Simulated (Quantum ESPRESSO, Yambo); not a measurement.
An input for Yambo 5.3.0 (WSe2):

```
optics
bss
bse
em1s
dipoles
rim_cut
rim_w
RandQpts= 3000000
RandGvec= 100 RL
CUTGeo= "slab z"
RandGvecW= 9 RL
Chimod= "HARTREE"
BSKmod= "SEX"
BSEmod= "resonant"
BSSmod= "d"
BSENGexx= 1 RL
BSENGBlk= 4 Ry
% BSEQptR
 1 | 1 |
%
% BSEBands
 29 | 33 |
%
% BEnRange
 0 | 5 | eV
%
% BDmRange
 0.05 | 0.05 | eV
%
BEnSteps= 101
% BLongDir
 1 | 0 | 0 |
%
% BndsRnXs
 23 | 49 |
%
NGsBlkXs= 4 Ry
% LongDrXs
 1 | 1 | 0 |
%
% KfnQP_E
 0.903 | 1.0 | 1.0 |
%
WRbsWF
FFTGvecs= 47 Ry
```

```sh
OMP_NUM_THREADS=2 mpirun -n 4 yambo -F bse15.in -J bse15,bse14_W -C bse15 > bse15.log
```

The stored states that it reads are on a 24×24×1 mesh. The cell holds 3 atoms: 1 W and 2 Se. Its edges and angles: a = 3.322 Å, b = 3.322 Å, c = 16.000 Å, α = 90.0°, β = 90.0°, γ = 120.0°. Vacuum lies along c.

**Question.** How long will it take on 4 MPI ranks of Arm Neoverse V1, shared host, and how much memory?

It took 2.4 min; on shared hardware allow 73 s to 4.9 min. Peak host memory was 2.6 GiB.

The kernel grows as the square of the matrix size, and full diagonalisation as its cube.

[Paths, hosts, dates, memory and timing lines, banners, echoed tables and standing remarks are left out of the program output.]

[Logs are printed without paths, hosts, clocks, repeated set-up lines and the standing remarks that a program may print on its own settings, such as how far it seeks lower states.]

[Runs of the session that timed out or met a known fault of the program may be left out.]

[Hosts, paths, dates, database ids (printed as entryN), source tags and the programs' standing remarks are cut or masked in the printed files.]

[This study's Quantum ESPRESSO runs used version 7.5.]
